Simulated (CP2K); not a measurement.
## NEXAFS of 3-methylpyrrole from linear-response TDDFT

Wanted: line positions and strengths at the C K edge of 3-methylpyrrole.

Method: linear-response TDDFT with core-valence separation, all-electron GAPW, in CP2K 2026.2.

## 1. Set-up

Bond lengths: C1–C2 1.485 Å, C2–C3 1.423 Å, C3–C4 1.376 Å, C4–N5 1.369 Å, C2–C6 1.381 Å, N5–C6 1.370 Å, C1–H7 1.095 Å, C1–H8 1.095 Å, C1–H9 1.095 Å, C3–H10 1.083 Å, C4–H11 1.082 Å, N5–H12 1.012 Å, C6–H13 1.082 Å. Angles: C1–C2–C3 126.5°, C1–C2–C6 127.0°, C3–C2–C6 106.5°, C2–C1–H7 111.2°, C2–C1–H8 110.2°, C2–C1–H9 110.7°, H7–C1–H8 108.3°, H7–C1–H9 107.9°, H8–C1–H9 108.4°, C2–C3–C4 107.8°, C2–C3–H10 126.7°, C4–C3–H10 125.5°, C3–C4–N5 107.9°, C3–C4–H11 131.2°.

## 2. Relaxing the start structure

The start structure is a rough guess, built from the bonding pattern.

Input file run.inp:

```
&GLOBAL
  PROJECT mol
  RUN_TYPE GEO_OPT
  PRINT_LEVEL LOW
  PREFERRED_DIAG_LIBRARY SCALAPACK
&END GLOBAL
&MOTION
  &GEO_OPT
    OPTIMIZER BFGS
    MAX_ITER 60
    MAX_FORCE 6.0E-4
    MAX_DR 6.0E-3
    RMS_DR 3.0E-3
  &END GEO_OPT
&END MOTION
&FORCE_EVAL
  &DFT
    BASIS_SET_FILE_NAME BASIS_MOLOPT_UZH
    POTENTIAL_FILE_NAME POTENTIAL_UZH
    CHARGE 0
    &MGRID
      CUTOFF 320
      REL_CUTOFF 40
    &END MGRID
    &SCF
      EPS_SCF 1.0E-6
      MAX_SCF 60
    &END SCF
    &XC
      &XC_FUNCTIONAL PBE
      &END XC_FUNCTIONAL
    &END XC
  &END DFT
  &SUBSYS
    &CELL
      ABC 12 12 12
      PERIODIC XYZ
    &END CELL
    &TOPOLOGY
      &CENTER_COORDINATES
      &END CENTER_COORDINATES
    &END TOPOLOGY
    &COORD
      C     1.948100   -0.008900    0.052200
      C     0.464000    0.002300    0.015100
      C    -0.392600   -1.132700    0.056700
      C    -1.691600   -0.681500   -0.004200
      N    -1.659500    0.684700   -0.082900
      C    -0.357000    1.109600   -0.073700
      H     2.343700    0.967400    0.350400
      H     2.349600   -0.254900   -0.935900
      H     2.312000   -0.752800    0.768200
      H    -0.090200   -2.170100    0.124200
      H    -2.632500   -1.214800    0.001200
      H    -2.470400    1.287000   -0.140400
      H    -0.123600    2.164600   -0.130800
    &END COORD
    &KIND C
      BASIS_SET TZV2P-MOLOPT-PBE-GTH-q4
      POTENTIAL GTH-PBE-q4
    &END KIND
    &KIND N
      BASIS_SET TZV2P-MOLOPT-PBE-GTH-q5
      POTENTIAL GTH-PBE-q5
    &END KIND
    &KIND H
      BASIS_SET TZV2P-MOLOPT-PBE-GTH-q1
      POTENTIAL GTH-PBE-q1
    &END KIND
  &END SUBSYS
&END FORCE_EVAL
```

Run with:

```console
OMP_NUM_THREADS=2 cp2k.psmp -i run.inp -o run.out
```

Numbers of over 12 decimals in the logs are rounded to 6 here.

What it wrote:

```text
 [... set-up and first SCF ...]
    16 DIIS/Diag.  0.33E-06    1.1     0.00000079       -42.5392710238 -3.20E-12
  *** SCF run converged in    16 steps ***
  Electronic density on regular grids:        -32.0000000001       -0.0000000001
  Core density on regular grids:               31.9999999977       -0.0000000023
  Total charge density on r-space grids:       -0.0000000024
  Total charge density g-space grids:          -0.0000000024
  Overlap energy of the core charge distribution:               3.00463e-06
[...]
Total charge density on r-space grids:       -0.0000000022
  Total charge density g-space grids:          -0.0000000022
  Overlap energy of the core charge distribution:               2.69328e-06
  Self energy of the core charge distribution:               -101.350217
  Core Hamiltonian energy:                                     31.749322
  Hartree energy:                                              40.824277
  Exchange-correlation energy:                                -13.763756
  Total energy:                                               -42.540372
 ENERGY| Total FORCE_EVAL ( QS ) energy [hartree]            -42.540372
```

Wall time 8.8 min (2 threads of Arm Neoverse V2, shared host); peak memory 1 GiB; 13 min of CPU time.

The optimisation converged. Bond lengths (Å): C1–C2 1.500, C2–C3 1.430, C2–C6 1.386, C3–C4 1.384, C4–N5 1.377, N5–C6 1.381, C–H 1.084 to 1.101, N–H 1.012.

## 3. C K edge, PBEh(45%), aug-cc-pVDZ

One atom of each bonding pattern is excited: C1 (bonded to C and 3 H), C2 (bonded to 3 C), C3 (bonded to 2 C and H), C4 (bonded to C, N and H) and C6 (bonded to C, N and H).

Input file run.inp:

```
&GLOBAL
  PROJECT mol
  RUN_TYPE ENERGY
  PRINT_LEVEL LOW
  PREFERRED_DIAG_LIBRARY SCALAPACK
&END GLOBAL
&FORCE_EVAL
  &DFT
    BASIS_SET_FILE_NAME EMSL_BASIS_SETS
    POTENTIAL_FILE_NAME POTENTIAL
    AUTO_BASIS RI_XAS MEDIUM
    CHARGE 0
    &MGRID
      CUTOFF 300
      REL_CUTOFF 50
      NGRIDS 5
    &END MGRID
    &QS
      METHOD GAPW
    &END QS
    &POISSON
      PERIODIC NONE
      PSOLVER WAVELET
    &END POISSON
    &SCF
      SCF_GUESS ATOMIC
      EPS_SCF 1.0E-07
      MAX_SCF 60
    &END SCF
    &XC
      &XC_FUNCTIONAL
        &HYB_GGA_XC_PBEH
          _BETA 0.45
        &END HYB_GGA_XC_PBEH
      &END XC_FUNCTIONAL
      &HF
        FRACTION 0.45
        &MEMORY
          MAX_MEMORY 4800
        &END MEMORY
      &END HF
    &END XC
    &XAS_TDP
      &DONOR_STATES
        DEFINE_EXCITED BY_INDEX
        ATOM_LIST 1 2 3 4 6
        STATE_TYPES 1s 1s 1s 1s 1s
        N_SEARCH 6
        LOCALIZE
      &END DONOR_STATES
      TAMM_DANCOFF T
      N_EXCITED 30
      GRID C 150 200
      &KERNEL
        RI_REGION 3
        &XC_FUNCTIONAL
          &HYB_GGA_XC_PBEH
            _BETA 0.45
          &END HYB_GGA_XC_PBEH
        &END XC_FUNCTIONAL
        &EXACT_EXCHANGE
          FRACTION 0.45
        &END EXACT_EXCHANGE
      &END KERNEL
    &END XAS_TDP
    &LOCALIZE
    &END LOCALIZE
  &END DFT
  &SUBSYS
    &CELL
      ABC 14 14 14
      PERIODIC NONE
    &END CELL
    &TOPOLOGY
      &CENTER_COORDINATES
      &END CENTER_COORDINATES
    &END TOPOLOGY
    &COORD
      C     1.956523    0.031470    0.077439
      C     0.458097    0.009449    0.018754
      C    -0.382469   -1.147276    0.023487
      C    -1.697212   -0.721837   -0.044496
      N    -1.684137    0.654387   -0.091765
      C    -0.381049    1.110004   -0.052475
      H     2.339388    1.060738    0.067327
      H     2.402228   -0.497407   -0.778993
      H     2.334061   -0.455883    0.989292
      H    -0.055901   -2.181422    0.072569
      H    -2.628602   -1.275670   -0.063593
      H    -2.505292    1.243098   -0.141256
      H    -0.155636    2.170351   -0.076291
    &END COORD
    &KIND C
      BASIS_SET aug-cc-pVDZ
      POTENTIAL ALL
    &END KIND
    &KIND N
      BASIS_SET aug-cc-pVDZ
      POTENTIAL ALL
    &END KIND
    &KIND H
      BASIS_SET aug-cc-pVDZ
      POTENTIAL ALL
    &END KIND
  &END SUBSYS
&END FORCE_EVAL
```

What it wrote:

```text
[banner, memory and clock lines left out]
 [... set-up lines ...]
 [... banner ...]
 TOTAL NUMBERS AND MAXIMUM NUMBERS
  Total number of            - Atomic kinds:                                   3
                             - Atoms:                                         13
                             - Shell sets:                                    83
                             - Shells:                                        89
                             - Primitive Cartesian functions:                151
                             - Cartesian basis functions:                    213
                             - Spherical basis functions:                    201
  Maximum angular momentum of the orbital basis functions:                     2
 SCF PARAMETERS         Density guess:                                    ATOMIC
                        max_scf:                                              60
                        max_scf_history:                                       0
                        max_diis:                                              4
                        eps_scf:                                        1.00E-07
                        eps_scf_history:                                0.00E+00
                        eps_diis:                                       1.00E-01
                        eps_eigval:                                     1.00E-05
                        level_shift [a.u.]:                             0.000000
                        Mixing method:                           DIRECT_P_MIXING
                        No outer SCF
 Extrapolation method: initial_guess
 Number of electrons:                                                         44
 Number of occupied orbitals:                                                 22
 Number of molecular orbitals:                                                22
 Number of orbital functions:                                                201
 Number of independent orbital functions:                                    201
 SCF WAVEFUNCTION OPTIMIZATION
  Step     Update method      Time    Convergence         Total energy    Change
     1 P_Mix/Diag. 0.40E+00   16.6     1.72069221      -251.2223230140 -2.51E+02
     2 P_Mix/Diag. 0.40E+00    4.1     0.98142177      -250.1909169396  1.03E+00
     3 P_Mix/Diag. 0.40E+00    4.0     0.59422282      -249.7220037193  4.69E-01
     4 P_Mix/Diag. 0.40E+00    3.9     0.36055911      -249.4985439102  2.23E-01
     5 P_Mix/Diag. 0.40E+00    4.0     0.21773966      -249.3859569228  1.13E-01
     6 P_Mix/Diag. 0.40E+00    4.3     0.13090340      -249.3263527879  5.96E-02
     7 P_Mix/Diag. 0.40E+00    6.1     0.07833879      -249.2935366534  3.28E-02
     8 DIIS/Diag.  0.17E-02    6.0     0.06103395      -249.2749434732  1.86E-02
     9 DIIS/Diag.  0.11E-03    5.2     0.00060974      -249.2487016603  2.62E-02
    10 DIIS/Diag.  0.50E-04    4.9     0.00046673      -249.2487017217 -6.15E-08
    11 DIIS/Diag.  0.37E-04    4.9     0.00020616      -249.2487017309 -9.11E-09
    12 DIIS/Diag.  0.52E-05    5.7     0.00001530      -249.2487017344 -3.55E-09
    13 DIIS/Diag.  0.20E-05    5.9     0.00000509      -249.2487017345 -7.35E-11
    14 DIIS/Diag.  0.10E-05    5.7     0.00000203      -249.2487017345 -1.29E-11
    15 DIIS/Diag.  0.67E-06    5.8     0.00000053      -249.2487017345 -2.05E-12
    16 DIIS/Diag.  0.13E-06    5.8     0.00000009      -249.2487017345  1.42E-13
  *** SCF run converged in    16 steps ***
  Electronic density on regular grids:        -32.7753145704       11.2246854296
  Core density on regular grids:               44.0000000000       -0.0000000000
  Hard and soft densities (Lebedev):         -253.5925148977     -242.3678291186
  Total Rho_soft + Rho1_hard - Rho1_soft      -44.0000003495
  Total charge density (r-space):              -0.0000003495
  Total Rho_soft + Rho0_soft (g-space):        -0.0000004155
  Overlap energy of the core charge distribution:               9.35832e-06
  Self energy of the core charge distribution:               -203.236628
  Core Hamiltonian energy:                                    -40.595745
  Hartree energy:                                              79.839207
  Exchange-correlation energy:                                 -8.424194
  Hartree-Fock Exchange energy:                               -15.749402
  GAPW| Exc from hard and soft atomic rho1:                   -12.208481
  GAPW| local Eh = 1 center integrals:                        -48.873468
  Total energy:                                              -249.248702
  !===========================================================================!
  !                              XAS TDP                                      !
  !    Starting TDDFPT driven X-rays absorption spectroscopy calculations     !
  !===========================================================================!
  # Create and initialize the XAS_TDP environment
 LOCALIZE| The spread relative to a set of orbitals is computed
 LOCALIZE| Orbitals to be localized: Those with index between          1 and        6
 LOCALIZE| Spread defined by the Berry phase operator
 LOCALIZE| Optimal unitary transformation generated by Jacobi algorithm
  XAS_TDP| Reference calculation: Restricted Closed-Shell Kohn-Sham
  XAS_TDP| Tamm-Dancoff Approximation (TDA): On
[...]
[... set-up lines ...]
  XAS_TDP| Exact Exchange Kernel: Yes
  EXACT_EXCHANGE| Scale: 0.450
  EXACT_EXCHANGE| Potential : Coulomb
  EXACT_EXCHANGE| EPS_SCREENING: 1.0E-08
  XAS_TDP| Overlap matrix occupation:  1.00
  # Localizing core orbitals for better identification
    Spread Functional     sum_in -w_i ln(|z_in|^2)    sum_in w_i(1-|z_in|^2)
                          sum_in w_i(1-|z_in|^2)/n
    Initial Spread (Berry) :                 0.7909205686        0.7893549919
                                             0.1315591653
    Localization by iterative Jacobi rotation
    Localization  for spin   1 converged in      2 iterations
    Spread Functional     sum_in -w_i ln(|z_in|^2)    sum_in w_i(1-|z_in|^2)
                          sum_in w_i(1-|z_in|^2)/n
    Total Spread (Berry) :                   0.5631512776        0.5626487532
                                             0.0937747922
  # Diagonalize localized MOs wrt the KS matrix in the subspace of each excited
    atom for better donor state identification.
  # Assign the relevant subset of the    6  lowest energy MOs to excited atoms
                    Associated    Associated        Distance to   MO spread (Ang^2)
  Spin  MO index    atom index     atom kind    MO center (Ang)   -w_i ln(|z_ij|^2)
     1         2             4             C          9.882E-05           2.757E-02
     1         3             6             C          9.864E-05           2.757E-02
     1         4             2             C          1.935E-05           2.757E-02
     1         5             1             C          6.346E-06           2.757E-02
     1         6             3             C          1.668E-05           2.757E-02
  # Integrating the xc kernel on the atomic grids ...
      Excited atom, natoms in RI_REGION:
                 1                    8
                 2                   11
                 3                   10
                 4                    8
                 6                    9
  # Computing the RI 3-center Coulomb integrals ...
  # Computing the RI 3-center Exchange integrals for batch    1(/   3) of 2 atoms of kind: C
  # Start of calculations for donor state of type 1s for atom   3 of kind C
    The following localized MO(s) have been associated with the donor state(s)
    based on the overlap with the components of a minimal STO basis:
                                             Spin   MO index     overlap(sum)
                                                1          6          0.97493
    The next best overlap for spin 1 is 0.00000 for MO with index    1
    Mulliken population analysis retricted to the associated MO(s) yields:
                                                  Spin  MO index     charge
                                                     1         6      0.973
    Calculations done:
    First singlet XAS excitation energy (eV):                282.156352
  # Start of calculations for donor state of type 1s for atom   4 of kind C
    The following localized MO(s) have been associated with the donor state(s)
    based on the overlap with the components of a minimal STO basis:
                                             Spin   MO index     overlap(sum)
                                                1          2          0.98559
    The next best overlap for spin 1 is 0.00000 for MO with index    1
    Mulliken population analysis retricted to the associated MO(s) yields:
                                                  Spin  MO index     charge
                                                     1         2      0.985
    Calculations done:
    First singlet XAS excitation energy (eV):                282.643849
  # Computing the RI 3-center Exchange integrals for batch    2(/   3) of 1 atoms of kind: C
  # Start of calculations for donor state of type 1s for atom   6 of kind C
    The following localized MO(s) have been associated with the donor state(s)
    based on the overlap with the components of a minimal STO basis:
                                             Spin   MO index     overlap(sum)
                                                1          3          0.98036
    The next best overlap for spin 1 is 0.00000 for MO with index    1
    Mulliken population analysis retricted to the associated MO(s) yields:
                                                  Spin  MO index     charge
                                                     1         3      0.979
    Calculations done:
    First singlet XAS excitation energy (eV):                282.736058
  # Computing the RI 3-center Exchange integrals for batch    3(/   3) of 2 atoms of kind: C
  # Start of calculations for donor state of type 1s for atom   1 of kind C
    The following localized MO(s) have been associated with the donor state(s)
    based on the overlap with the components of a minimal STO basis:
                                             Spin   MO index     overlap(sum)
                                                1          5          0.98921
    The next best overlap for spin 1 is 0.00000 for MO with index    1
    Mulliken population analysis retricted to the associated MO(s) yields:
                                                  Spin  MO index     charge
                                                     1         5      0.989
    Calculations done:
    First singlet XAS excitation energy (eV):                283.702384
  # Start of calculations for donor state of type 1s for atom   2 of kind C
    The following localized MO(s) have been associated with the donor state(s)
    based on the overlap with the components of a minimal STO basis:
                                             Spin   MO index     overlap(sum)
                                                1          4          0.98417
    The next best overlap for spin 1 is 0.00000 for MO with index    1
    Mulliken population analysis retricted to the associated MO(s) yields:
                                                  Spin  MO index     charge
                                                     1         4      0.983
    Calculations done:
    First singlet XAS excitation energy (eV):                282.424386
  !===========================================================================!
  !     End of TDDFPT driven X-rays absorption spectroscopy calculations      !
  !===========================================================================!
 ENERGY| Total FORCE_EVAL ( QS ) energy [hartree]           -249.248702
```

Run time: 2.6 min. Hardware: 2 threads; peak memory 2.4 GiB.

201 basis functions. The leading line of an atom is its first one with 35 % of the strongest within 2.5 eV of its lowest line over the strength cut. The first lines with a strength over 0.0015, states within 0.01 eV together:

| atom | energy (eV) | states | strength, one atom |
| --- | --- | --- | --- |
| C1 (bonded to C and 3 H) | 283.70 | 1 | 0.0046 |
|  | 284.26 | 1 | 0.0150 |
|  | 284.42 | 1 | 0.0182 |
|  | 284.92 | 1 | 0.0034 |
|  | 285.21 | 1 | 0.0027 |
|  | 285.90 | 1 | 0.0044 |
|  | 286.21 | 1 | 0.0044 |
| C2 (bonded to 3 C) | 282.42 | 1 | 0.0521 |
|  | 284.36 | 1 | 0.0023 |
|  | 285.27 | 1 | 0.0029 |
|  | 286.16 | 2 | 0.0017 |
|  | 286.34 | 1 | 0.0024 |
|  | 286.72 | 1 | 0.0043 |
|  | 287.08 | 1 | 0.0036 |
| C3 (bonded to 2 C and H) | 282.16 | 1 | 0.0465 |
|  | 283.71 | 1 | 0.0063 |
|  | 284.20 | 2 | 0.0049 |
|  | 284.45 | 1 | 0.0016 |
|  | 284.91 | 1 | 0.0023 |
|  | 285.00 | 1 | 0.0041 |
|  | 285.99 | 1 | 0.0029 |
| C4 (bonded to C, N and H) | 282.64 | 1 | 0.0523 |
|  | 284.42 | 1 | 0.0097 |
|  | 285.31 | 1 | 0.0025 |
|  | 285.81 | 1 | 0.0022 |
|  | 286.39 | 1 | 0.0032 |
|  | 286.91 | 1 | 0.0017 |
|  | 287.00 | 1 | 0.0068 |
| C6 (bonded to C, N and H) | 282.74 | 1 | 0.0499 |
|  | 284.31 | 1 | 0.0094 |
|  | 285.10 | 1 | 0.0021 |
|  | 285.44 | 1 | 0.0031 |
|  | 285.87 | 1 | 0.0060 |
|  | 287.00 | 1 | 0.0095 |
|  | 287.01 | 1 | 0.0042 |

On this uncorrected scale the thresholds (GW2X ionisation energy less its shift, from the run below) lie at C1 285.5, C2 285.6, C3 285.3, C4 286.4 and C6 286.2 eV; lines above them are discretised continuum.

Broadened with Gaussians of full width 0.5 eV, alike atoms added (oscillator strength per eV; rows of zeros left out):

| E (eV) | sum | C1 | C2 | C3 |
| --- | --- | --- | --- | --- |
| 281.50 | 0.001 | 0.000 | 0.000 | 0.001 |
| 281.75 | 0.015 | 0.000 | 0.001 | 0.014 |
| 282.00 | 0.081 | 0.000 | 0.014 | 0.067 |
| 282.25 | 0.173 | 0.000 | 0.070 | 0.079 |
| 282.50 | 0.244 | 0.000 | 0.091 | 0.024 |
| 282.75 | 0.212 | 0.000 | 0.030 | 0.002 |
| 283.00 | 0.070 | 0.000 | 0.003 | 0.000 |
| 283.25 | 0.009 | 0.001 | 0.000 | 0.001 |
| 283.50 | 0.013 | 0.006 | 0.000 | 0.007 |
| 283.75 | 0.024 | 0.010 | 0.000 | 0.013 |
| 284.00 | 0.043 | 0.022 | 0.001 | 0.011 |
| 284.25 | 0.100 | 0.054 | 0.005 | 0.011 |
| 284.50 | 0.090 | 0.049 | 0.005 | 0.008 |
| 284.75 | 0.038 | 0.019 | 0.002 | 0.009 |
| 285.00 | 0.034 | 0.011 | 0.003 | 0.013 |
| 285.25 | 0.038 | 0.010 | 0.008 | 0.007 |
| 285.50 | 0.031 | 0.006 | 0.006 | 0.003 |
| 285.75 | 0.035 | 0.009 | 0.002 | 0.004 |
| 286.00 | 0.049 | 0.014 | 0.004 | 0.011 |
| 286.25 | 0.055 | 0.016 | 0.008 | 0.016 |
| 286.50 | 0.052 | 0.017 | 0.009 | 0.013 |
| 286.75 | 0.076 | 0.033 | 0.011 | 0.007 |
| 287.00 | 0.114 | 0.048 | 0.011 | 0.010 |
| 287.25 | 0.112 | 0.051 | 0.012 | 0.012 |
| 287.50 | 0.090 | 0.028 | 0.017 | 0.012 |
| 287.75 | 0.069 | 0.015 | 0.024 | 0.010 |
| 288.00 | 0.079 | 0.012 | 0.027 | 0.013 |
| 288.25 | 0.115 | 0.015 | 0.021 | 0.027 |
| 288.50 | 0.125 | 0.028 | 0.011 | 0.037 |
| 288.75 | 0.097 | 0.031 | 0.014 | 0.021 |
| 289.00 | 0.089 | 0.020 | 0.032 | 0.012 |

(Part 1 of 3 ends here.)

[Banner, clock and machine lines of the logs are left out without a mark of their own.]

[Logs are printed without paths, hosts, clocks, repeated set-up lines and the standing remarks that a program may print on its own settings, such as how far it seeks lower states.]

[Hosts, paths, dates, database ids (printed as entryN), source tags and the programs' standing remarks are cut or masked in the printed files.]
